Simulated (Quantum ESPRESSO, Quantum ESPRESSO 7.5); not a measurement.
## Li2Se (antifluorite type): gap and tunnelling decay against the lattice constant

Aim: the equilibrium lattice constant of Li2Se (antifluorite type), and how gap and tunnelling decay along [001] change around it.

Main program and level: Quantum ESPRESSO 7.5; plane-wave DFT, PBE, GBRV ultrasoft pseudopotentials.

Report form: the programs' logs are mostly left out.

The structure was built from a prototype and need not be the compound's stable phase.

### 1. The structure

Symmetry: Fm-3m, No. 225, cubic system. Conventional cell: a = 5.659 Å, b = 5.659 Å, c = 5.659 Å, α = 90.00°, β = 90.00°, γ = 90.00°. Se has 8 Li at 2.45 Å nearest. Nearest to Li lie 4 Se at 2.45 Å. Farther neighbours and most contacts between anions are not listed.

### 2. SCF with pw.x, a = 5.659 Å

pwcond needs a cell whose third axis lies along the current and stands perpendicular to the other two.

File a0.scf.in:

```
&control
  prefix = 'a0.scf'
  outdir = './out'
  pseudo_dir = './pseudo'
  calculation = 'scf'
  tprnfor = .true.
/
&system
  ibrav = 0
  nat = 6
  ntyp = 2
  ecutwfc = 40
  ecutrho = 200
  occupations = 'fixed'
  nbnd = 16
/
&electrons
  conv_thr = 1e-09
  mixing_beta = 0.6
  electron_maxstep = 120
/
ATOMIC_SPECIES
  Se  78.9710  se_pbe_v1.uspp.F.UPF
  Li  6.9400  li_pbe_v1.4.uspp.F.UPF
CELL_PARAMETERS angstrom
  4.00151727473467 0.00000000000000 0.00000000000000
  0.00000000000000 4.00151727473467 0.00000000000000
  0.00000000000000 0.00000000000000 5.65900000000000
ATOMIC_POSITIONS crystal
  Se  0.000000000000 0.000000000000 0.000000000000
  Li  0.500000000000 0.000000000000 0.250000000000
  Li  0.000000000000 0.500000000000 0.250000000000
  Se  0.500000000000 0.500000000000 0.500000000000
  Li  0.500000000000 0.000000000000 0.750000000000
  Li  0.000000000000 0.500000000000 0.750000000000
K_POINTS automatic
  6 6 4 0 0 0
```

Launch:

```bash
> OMP_NUM_THREADS=1 mpirun -n 4 pw.x -nk 4 -in a0.scf.in > a0.scf.out
```

Elapsed: 7.5 s, on 4 MPI ranks of Intel Xeon Platinum 8559C (Emerald Rapids), shared host; peak memory 0.36 GiB.

Numbers from this step:

* free energy: -1981.2939 eV
* valence top, on the run's zero: 3.666 eV
* conduction bottom, on the run's zero: 6.448 eV
* gap by band count: 2.781 eV

### 3. Complex band structure, a = 5.659 Å

ikind = 0 solves one period of the crystal for all kz, real and complex, at each energy and k across. ewind and epsproj trim the two-dimensional plane-wave basis; nz1 sets the subslabs.

File a0.cbs.in:

```
&inputcond
  outdir = './out'
  prefixl = 'a0.scf'
  band_file = 'a0.cbs'
  ikind = 0
  ewind = 4.0
  epsproj = 1e-05
  nz1 = 7
  energy0 = 7.02
  denergy = -0.27
/
3
  0.00000000 0.00000000 1.00000000
  0.50000000 0.00000000 1.00000000
  0.50000000 0.50000000 1.00000000
31
```

Launch:

```bash
> OMP_NUM_THREADS=1 mpirun -n 4 pwcond.x -in a0.cbs.in > a0.cbs.out
```

The job ended after 90 s (4 MPI ranks; peak memory 0.32 GiB).

This step gave:

| Quantity | Value |
| --- | --- |
| peak of the smallest κ at the zone centre | 0.288 Å⁻¹ |
| energy of the peak at the zone centre | 1.89 eV |
| peak of the smallest κ at (1/2, 0) | 0.44 Å⁻¹ |

K across = (0, 0) in the cell's reciprocal vectors; values within 0.0025 1/Å of each other count once, columns are sorted by size at each energy, a dash where no further value was kept. Im kz of the slowest decaying states against energy, zero at the highest filled level of the SCF mesh:

```
energy (eV)  decay 1 (Å⁻¹)  decay 2 (Å⁻¹)  decay 3 (Å⁻¹)
      -1.08          0.722           1.39           1.61
      -0.81          0.698           1.37           1.59
      -0.54          0.674           1.35           1.57
      -0.27          0.648           1.33           1.55
       0.00          0.013          0.621           1.31
       0.27          0.153          0.207          0.593
       0.54          0.206          0.279          0.562
       0.81          0.239          0.326           0.53
       1.08          0.261          0.359          0.494
       1.35          0.276          0.382          0.456
       1.62          0.284          0.399          0.413
       1.89          0.288          0.363          0.411
       2.16          0.287          0.305          0.418
       2.43          0.231          0.282          0.421
       2.70          0.112          0.272           0.42
       2.97          0.258          0.415          0.996
       3.24          0.238          0.408          0.957
       3.51           0.21          0.397          0.915
       3.78          0.171          0.382          0.868
       4.05          0.105          0.363          0.817
       4.32           0.34           0.76           1.14
       4.59          0.312          0.694           1.11
       4.86          0.277          0.615           1.08
       5.13          0.089          0.231          0.515
       5.40          0.138          0.167          0.377
       5.67          0.015          0.037          0.165
       5.94          0.181          0.968           1.20
       6.21           0.19          0.939           1.17
       6.48          0.193           0.91           1.14
       6.75          0.192          0.239          0.881
       7.02          0.187          0.409          0.851
```

K across = (1/2, 0) in the cell's reciprocal vectors; values within 0.0025 1/Å of each other count once, columns are sorted by size at each energy, a dash where no further value was kept. The Im kz of the slowest decaying states by energy, zero at the highest filled level of the SCF mesh:

```
energy (eV)  decay 1 (Å⁻¹)  decay 2 (Å⁻¹)  decay 3 (Å⁻¹)
      -1.08          0.619           1.47           1.65
      -0.81          0.364           1.45           1.64
      -0.54          0.138          0.433           1.42
      -0.27          0.226          0.579           1.39
       0.00          0.281           0.64           1.36
       0.27          0.321          0.672           1.33
       0.54          0.351           0.69           1.30
       0.81          0.375          0.699           1.27
       1.08          0.394          0.701           1.24
       1.35          0.409          0.699           1.20
       1.62          0.421          0.692           1.17
       1.89           0.43          0.683           1.13
       2.16          0.436          0.671           1.09
       2.43          0.439          0.656           1.05
       2.70           0.44          0.639           1.01
       2.97          0.438          0.619          0.971
       3.24          0.434          0.597          0.926
       3.51          0.427          0.573          0.879
       3.78          0.417          0.546          0.828
       4.05          0.404          0.516          0.774
       4.32          0.386          0.483          0.715
       4.59          0.365          0.446          0.649
       4.86          0.336          0.404          0.575
       5.13          0.299          0.356          0.485
       5.40          0.249          0.298          0.365
       5.67          0.117          0.172          0.224
       5.94          0.046          0.104           1.33
       6.21          0.233           1.31           1.60
       6.48          0.301           1.30           1.58
       6.75          0.329           1.29           1.55
       7.02          0.118          0.339           1.28
```

K across = (1/2, 1/2) in the cell's reciprocal vectors; values within 0.0025 1/Å of each other count once, columns are sorted by size at each energy, a dash where no further value was kept. The Im kz of the slowest decaying states by energy, zero at the highest filled level of the SCF mesh:

```
energy (eV)  decay 1 (Å⁻¹)  decay 2 (Å⁻¹)  decay 3 (Å⁻¹)
      -1.08          0.317          0.499           1.64
      -0.81          0.339           0.55           1.63
      -0.27          0.357          0.614           1.60
       0.00          0.357          0.635           1.59
       0.54          0.345          0.659           1.57
       0.81          0.333          0.665           1.55
       1.35          0.298          0.668           1.52
       1.62          0.274          0.666           1.51
       1.89          0.245          0.661           1.49
       2.43          0.159          0.644           1.46
       2.70          0.078          0.633           1.45
       3.24          0.604           1.41           1.68
       3.51          0.586           1.39           1.65
       4.05          0.545           1.35           1.61
       4.32          0.521           1.33           1.59
       4.59          0.495           1.31           1.56
       5.13          0.432           1.27           1.51
       5.40          0.025          0.394           1.25
       5.94          0.076          0.299           1.20
       6.21          0.077          0.235           1.17
       6.75          0.046           1.12           1.36
       7.02           1.09           1.33           1.48
```

### 4. SCF with pw.x, a = 5.839 Å

a1.scf.in, as its differences from the input of step 2:

```diff
@@ -1,3 +1,3 @@
 &control
-  prefix = 'a0.scf'
+  prefix = 'a1.scf'
   outdir = './out'
@@ -25,5 +25,5 @@
 CELL_PARAMETERS angstrom
-  4.00151727473467 0.00000000000000 0.00000000000000
-  0.00000000000000 4.00151727473467 0.00000000000000
-  0.00000000000000 0.00000000000000 5.65900000000000
+  4.12879649534825 0.00000000000000 0.00000000000000
+  0.00000000000000 4.12879649534825 0.00000000000000
+  0.00000000000000 0.00000000000000 5.83900000000000
 ATOMIC_POSITIONS crystal
```

Launch:

```bash
> OMP_NUM_THREADS=1 mpirun -n 4 pw.x -nk 4 -in a1.scf.in > a1.scf.out
```

Run time: 7.7 s. Hardware: 4 MPI ranks; peak memory 0.38 GiB; 30 s of CPU time.

Numbers from this step:

```
free energy                          : -1981.6179 eV
valence top, on the run's zero       : 2.904 eV
conduction bottom, on the run's zero : 5.801 eV
gap by band count                    : 2.897 eV
```

### 5. Complex band structure, a = 5.839 Å

a1.cbs.in, as its differences from the input of step 3:

```diff
@@ -2,4 +2,4 @@
   outdir = './out'
-  prefixl = 'a0.scf'
-  band_file = 'a0.cbs'
+  prefixl = 'a1.scf'
+  band_file = 'a1.cbs'
   ikind = 0
```

Launch:

```bash
> OMP_NUM_THREADS=1 mpirun -n 4 pwcond.x -in a1.cbs.in > a1.cbs.out
```

Run time: 93 s. Hardware: 4 MPI ranks; peak memory 0.32 GiB.

This step gave:

| Item | Value |
| --- | --- |
| peak of the smallest κ at the zone centre | 0.271 Å⁻¹ |
| energy of the peak at the zone centre | 1.62 eV |
| peak of the smallest κ at (1/2, 0) | 0.434 Å⁻¹ |

K across = (0, 0) in the cell's reciprocal vectors; values within 0.0025 1/Å of each other count once, columns are sorted by size at each energy, a dash where no further value was kept. The Im kz of the slowest decaying states by energy, zero at the highest filled level of the SCF mesh:

```
energy (eV)  decay 1 (Å⁻¹)  decay 2 (Å⁻¹)  decay 3 (Å⁻¹)
      -1.08          0.727           1.42           1.58
      -0.81          0.705           1.40           1.56
      -0.54          0.682           1.38           1.54
      -0.27          0.658           1.36           1.52
       0.00          0.013          0.632           1.34
       0.27          0.152          0.218          0.605
       0.54          0.203          0.293          0.576
       0.81          0.234          0.342          0.545
       1.08          0.254          0.376          0.512
       1.35          0.266            0.4          0.475
       1.62          0.271          0.417          0.434
       1.89          0.271          0.388          0.429
       2.16          0.266          0.334          0.435
       2.43          0.256          0.268          0.438
       2.70          0.176           0.24          0.437
       2.97          0.216          0.432           1.03
       3.24          0.183          0.424          0.994
       3.51           0.13          0.412          0.952
       3.78          0.397          0.906           1.15
       4.05          0.377          0.855           1.12
       4.32          0.353          0.797           1.10
       4.59          0.323           0.73           1.07
       4.86          0.108          0.286           0.65
       5.13          0.151          0.238          0.546
       5.40           0.17          0.176          0.397
       5.67           0.19          0.955           1.20
       5.94          0.198          0.926           1.16
       6.21          0.201          0.897           1.13
       6.48          0.199          0.242          0.867
       6.75          0.192          0.444          0.838
       7.02          0.181          0.559          0.807
```

### 6. Self-consistent run, a = 6.02 Å

a2.scf.in, as its differences from the input of step 4:

```diff
@@ -1,3 +1,3 @@
 &control
-  prefix = 'a1.scf'
+  prefix = 'a2.scf'
   outdir = './out'
@@ -25,5 +25,5 @@
 CELL_PARAMETERS angstrom
-  4.12879649534825 0.00000000000000 0.00000000000000
-  0.00000000000000 4.12879649534825 0.00000000000000
-  0.00000000000000 0.00000000000000 5.83900000000000
+  4.25678282274302 0.00000000000000 0.00000000000000
+  0.00000000000000 4.25678282274302 0.00000000000000
+  0.00000000000000 0.00000000000000 6.02000000000000
 ATOMIC_POSITIONS crystal
```

Launch:

```bash
> OMP_NUM_THREADS=1 mpirun -n 4 pw.x -nk 4 -in a2.scf.in > a2.scf.out
```

Run time: 9.8 s. Hardware: 4 MPI ranks; peak memory 0.4 GiB; 38 s of CPU time.

Numbers from this step:

```
free energy                          : -1981.7061 eV
valence top, on the run's zero       : 2.238 eV
conduction bottom, on the run's zero : 5.218 eV
gap by band count                    : 2.980 eV
```

The run needed 11 iterations to bring the estimated error under 1e-09 Ry.

### 7. Complex bands with pwcond.x, a = 6.02 Å

a2.cbs.in, as its differences from the input of step 5:

```diff
@@ -2,4 +2,4 @@
   outdir = './out'
-  prefixl = 'a1.scf'
-  band_file = 'a1.cbs'
+  prefixl = 'a2.scf'
+  band_file = 'a2.cbs'
   ikind = 0
```

Launch:

```bash
> OMP_NUM_THREADS=1 mpirun -n 4 pwcond.x -in a2.cbs.in > a2.cbs.out
```

Elapsed: 1.8 min, on 4 MPI ranks; peak memory 0.37 GiB.

The run finished, but its numbers are not taken as the system's. The fault: open channels inside the gap, a failure of the reduced basis.

### 8. Self-consistent run, a = 6.201 Å

a3.scf.in, as its differences from the input of step 6:

```diff
@@ -1,3 +1,3 @@
 &control
-  prefix = 'a2.scf'
+  prefix = 'a3.scf'
   outdir = './out'
@@ -25,5 +25,5 @@
 CELL_PARAMETERS angstrom
-  4.25678282274302 0.00000000000000 0.00000000000000
-  0.00000000000000 4.25678282274302 0.00000000000000
-  0.00000000000000 0.00000000000000 6.02000000000000
+  4.38476915013778 0.00000000000000 0.00000000000000
+  0.00000000000000 4.38476915013778 0.00000000000000
+  0.00000000000000 0.00000000000000 6.20100000000000
 ATOMIC_POSITIONS crystal
```

Launch:

```bash
> OMP_NUM_THREADS=1 mpirun -n 4 pw.x -nk 4 -in a3.scf.in > a3.scf.out
```

Run time: 13 s. Hardware: 4 MPI ranks; peak memory 0.42 GiB; 51 s of CPU time.

This step gave:

```
free energy                          : -1981.6101 eV
valence top, on the run's zero       : 1.659 eV
conduction bottom, on the run's zero : 4.652 eV
gap by band count                    : 2.993 eV
```

### 9. Complex bands with pwcond.x, a = 6.201 Å

a3.cbs.in, as its differences from the input of step 7:

```diff
@@ -2,4 +2,4 @@
   outdir = './out'
-  prefixl = 'a2.scf'
-  band_file = 'a2.cbs'
+  prefixl = 'a3.scf'
+  band_file = 'a3.cbs'
   ikind = 0
```

Launch:

```bash
> OMP_NUM_THREADS=1 mpirun -n 4 pwcond.x -in a3.cbs.in > a3.cbs.out
```

Run time: 1.8 min. Hardware: 4 MPI ranks; peak memory 0.34 GiB; 7.3 min of CPU time.

This step gave:

```
peak of the smallest κ at the zone centre : 0.242 Å⁻¹
energy of the peak at the zone centre     : 1.35 eV
peak of the smallest κ at (1/2, 0)        : 0.418 Å⁻¹
```

K across = (0, 0) in the cell's reciprocal vectors; values within 0.0025 1/Å of each other count once, columns are sorted by size at each energy, a dash where no further value was kept. Table of Im kz of the slowest decaying states by energy, zero at the highest filled level of the SCF mesh:

```
energy (eV)  decay 1 (Å⁻¹)  decay 2 (Å⁻¹)  decay 3 (Å⁻¹)
      -1.08          0.729           1.48           1.53
      -0.81           0.71           1.46           1.51
      -0.54           0.69           1.44           1.49
      -0.27          0.668           1.42           1.47
       0.00          0.007          0.013          0.645
       0.27           0.15           0.24           0.62
       0.54          0.196          0.321          0.594
       0.81          0.223          0.372          0.565
       1.08          0.237          0.407          0.534
       1.35          0.242          0.432            0.5
       1.62           0.24          0.449          0.463
       1.89           0.23           0.42           0.46
       2.16          0.213          0.372          0.467
       2.43          0.185          0.313          0.468
       2.70           0.14          0.236          0.466
       3.24           0.45           1.07           1.13
       3.51          0.437           1.03           1.11
       3.78          0.419           0.99           1.08
       4.05          0.396           0.94           1.05
       4.32           0.12          0.369          0.882
       4.59          0.165          0.334          0.813
       4.86           0.19          0.291          0.726
       5.13          0.204          0.233          0.605
       5.40          0.145          0.211          0.401
       5.67          0.213          0.871           1.13
       5.94          0.184          0.209           0.84
       6.21          0.201          0.547           0.81
       6.48          0.187          0.715           0.78
       6.75          0.168          0.749          0.839
       7.02           0.14          0.718          0.949
```

[end of part 1 of 2]

[Logs are printed without paths, hosts, clocks, repeated set-up lines and the standing remarks that a program may print on its own settings, such as how far it seeks lower states.]

[Hosts, paths, dates, database ids (printed as entryN), source tags and the programs' standing remarks are cut or masked in the printed files.]

[Maps of the electrostatic potential energy from the unnamed code leave out the sawtooth potential of an applied field or a dipole correction, so their vacuum need not be flat; planar profiles and work functions include it.]
